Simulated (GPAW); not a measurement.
# 2H-WOS monolayer: simulated STM images, part 2 of 2

Wanted: filled- and empty-state images of 2H-WOS monolayer, with its work function.

GPAW 26.7.0; GPAW, PAW setups; layer in a repeated cell with vacuum, relaxation of atoms and in-plane cell (the session's first sound run).

So far. Step 2 (Relaxing the atoms): The relaxation lowered the energy of the cell by 0.392 eV (energies extrapolated to zero smearing; the optimiser's log prints free energies). The largest force left on a free atom is 0.012 eV/Å.

**3. The slab's potential (continued)**

Level of this step: GPAW, PAW setups; slab in vacuum (GPAW).

Local density of states summed over the bias window over a1 and a2. Sample bias -2 V, constant height 3.0 Å over the top atom.

Values in units of 1e-6 arbitrary, 16 rows by 16 columns:
```
4.2 4.8 5.5 6.0 6.3 6.4 6.7 7.1 7.1 6.7 6.4 6.3 6.0 5.5 4.8 4.2
4.9 5.5 6.2 6.8 6.8 6.7 6.8 7.0 6.8 6.7 6.8 6.8 6.2 5.5 4.9 4.7
5.4 6.0 6.8 7.1 6.9 6.8 7.0 7.0 6.8 6.9 7.1 6.8 6.0 5.4 5.1 5.1
5.6 6.3 6.8 6.9 6.9 7.4 7.7 7.4 6.9 6.9 6.8 6.3 5.6 5.2 5.0 5.2
5.9 6.4 6.7 6.8 7.4 8.2 8.2 7.4 6.8 6.7 6.4 5.9 5.4 5.0 5.0 5.4
6.3 6.7 6.8 7.0 7.7 8.2 7.7 7.0 6.8 6.7 6.3 5.8 5.3 5.0 5.3 5.8
6.9 7.1 7.0 7.0 7.4 7.4 7.0 7.0 7.1 6.9 6.3 5.7 5.3 5.3 5.7 6.3
7.1 7.1 6.8 6.8 6.9 6.8 6.8 7.1 7.1 6.7 6.0 5.5 5.3 5.5 6.0 6.7
6.9 6.7 6.7 6.9 6.9 6.7 6.7 6.9 6.7 6.1 5.5 5.0 5.0 5.5 6.1 6.7
6.3 6.4 6.8 7.1 6.8 6.4 6.3 6.3 6.0 5.5 4.9 4.5 4.9 5.5 6.0 6.3
5.9 6.3 6.8 6.8 6.3 5.9 5.8 5.7 5.5 5.0 4.5 4.5 5.0 5.5 5.7 5.8
5.6 6.0 6.2 6.0 5.6 5.4 5.3 5.3 5.3 5.0 4.9 5.0 5.3 5.3 5.3 5.4
5.4 5.5 5.5 5.4 5.2 5.0 5.0 5.3 5.5 5.5 5.5 5.5 5.3 5.0 5.0 5.2
4.9 4.8 4.9 5.1 5.0 5.0 5.3 5.7 6.0 6.1 6.0 5.7 5.3 5.0 5.0 5.1
4.2 4.2 4.7 5.1 5.2 5.4 5.8 6.3 6.7 6.7 6.3 5.8 5.4 5.2 5.1 4.7
3.9 4.2 4.9 5.4 5.6 5.9 6.3 6.9 7.1 6.9 6.3 5.9 5.6 5.4 4.9 4.2
```
Columns: a1 from 0 to 0.938; rows upwards: a2 from 0 to 0.938.

Tip height over the top atom over a1 and a2. Sample bias -1 V, constant current at the mean current 3.0 Å over the top atom.

Ten even steps from '0' (2.88 Å) to '9' (3.10 Å):
```
0146667777666410
2467766666776422
4677666666776444
4676689866764444
4666899866643333
6766999667633433
7766886677644446
8766666787544457
7766667775322357
6677766653000356
4677643442002443
4666433442024433
4444434443344434
2124433455543344
0024433677633442
0024446787644420
```
Columns: a1 from 0 to 0.938; rows upwards: a2 from 0 to 0.938.

Local density of states summed over the bias window over a1 and a2. Sample bias -1 V, constant height 3.0 Å over the top atom.

Ten even steps from '_' (2.45 × 1e-6 arbitrary) to '@' (4.10 × 1e-6 arbitrary):
```
____--++++++********++++++--____
::--++##**++++++++++**##++--::::
--++##**++++++++++++**##++------
--++**++++##%%##++++**++--------
--++++++##@@@@##++++++--::....::
++**++++%%@@%%++++**++--::::::--
##**++++####++++**##++--------++
##**++++++++++**##**==------==**
##**++++++++**##**==::....::==**
++++******++++++==::..__..::==++
--++####++--------..____..------
--++++++--::::----......----::::
----------..::----::::----::..--
::__::----..::--======--::..----
____::----::--++****++--::----::
____::------++######++------::__
```
Columns: a1 from 0 to 0.938; rows upwards: a2 from 0 to 0.938.

Tip height over the top atom over a1 and a2. Sample bias 1.5 V, constant current at the mean current 3.0 Å over the top atom.

Ten even steps from '_' (2.89 Å) to '@' (3.10 Å):
```
__..--++******####******++--..__
::--++####**######**####++--::::
--++########%%%%########++------
--**######@@@@@@######**--------
==****##@@@@@@@@##****==::----::
****##%%@@@@@@%%##****----------
######%%@@@@%%######++========++
##################**==------==**
##****####****##**==::::::::==**
****######****++==::......::==++
==**####**==--==--::....::--==--
--++++++--::--==--::..::--==--::
--------------==--::::--==------
::..::--------==========--------
____::----::--++****++--::----::
____::----==**######**==----::__
```
Columns: a1 from 0 to 0.938; rows upwards: a2 from 0 to 0.938.

Local density of states summed over the bias window over a1 and a2. Sample bias 1.5 V, constant height 3.0 Å over the top atom.

Ten even steps from '0' (0.88 × 1e-5 arbitrary) to '9' (1.34 × 1e-5 arbitrary):
```
0024556666554200
1246656665664211
2466667766664222
3566789876653222
3556899865531111
5667999766531113
6667887666432234
7666766675322235
6656656653111135
5566655431101134
3566533321001233
3444311221112211
2222211221122112
1012211333331122
0012213455431221
0012335676533210
```
Columns: a1 from 0 to 0.938; rows upwards: a2 from 0 to 0.938.

The layer is gapped, so the Fermi level lies somewhere inside the gap, set by smearing and numerics, and these work functions are no property of the material; the band edges below the vacuum level are. The potential is flat to 7.9e-4 eV/Å where it is read, so the vacuum is wide enough.

**4. Outcome**

```
work function, upper and lower face (Fermi level placed in the gap by the smearing) : 5.686 and 4.016 eV
ionisation energy from the upper face (highest filled level on the mesh)            : 6.50 eV
electron affinity from the upper face (lowest empty Kohn-Sham level on the mesh)    : 4.84 eV
dipole along the normal                                                             : -0.0713 e Å
corrugation at -2 V                                                                 : 0.276 Å as printed, 0.22 Å or less without short-wave noise
corrugation at -1 V                                                                 : 0.221 Å as printed, 0.14 Å or less without short-wave noise
corrugation at 1.5 V                                                                : 0.214 Å as printed, 0.17 Å or less without short-wave noise
```

In words: At -2 V, -1 V and 1.5 V GPAW's map carries short-wave noise, which can't be real at this height: without waves under 1.5 Å it spans 0.22 Å against 0.28 Å printed, 0.14 Å against 0.22 Å printed and 0.17 Å against 0.21 Å printed. The reading below uses the filtered value, which may still be too high. The corrugation at constant current is largest at -2 V, where the tip height varies by 0.22 Å over the cell. Negative sample bias images filled states, positive bias empty ones. The two faces differ by 1.7 eV, the step that the slab's dipole makes (e p/(ε0 A) gives 1.7 eV), so the dipole layer is needed. The levels nearest the Fermi level on the mesh lie 1.66 eV apart, so the slab is gapped there: the smearing puts the Fermi level inside the gap, and from either face the ionisation energy is the work function plus 0.82 eV. Both are Kohn-Sham levels on the mesh, and semilocal gaps are too small, so the affinity tends to come out too large and the ionisation energy too small. The images are of Tersoff-Hamann type: an s-wave tip, no tip-sample forces, heights closer than in a microscope. With elements this heavy, spin-orbit coupling can move band edges by tenths of an eV. The relaxation of atoms and cell ran in a fully periodic cell without the dipole layer, so the atoms of this polar layer felt a small spurious field. Biases count from a Fermi level whose place in the gap is arbitrary, so only their reach past the band edges has a meaning. The layer's cell and atoms come from the relaxation; spin-orbit coupling and temperature are left out.

Wall times of the underlying runs (GPAW, PBE, WSO, 3 atoms, k-mesh 12×12), all on 1 thread of Intel Xeon Platinum 8488C (Sapphire Rapids), shared host:

| run | cutoff | wall time |
| --- | --- | --- |
| relaxation | 600 eV | 3.4 min |
| whole script | 500 eV | 91 s |

[Logs are printed without paths, hosts, clocks, repeated set-up lines and the standing remarks that a program may print on its own settings, such as how far it seeks lower states.]

[Hosts, paths, dates, database ids (printed as entryN), source tags and the programs' standing remarks are cut or masked in the printed files.]
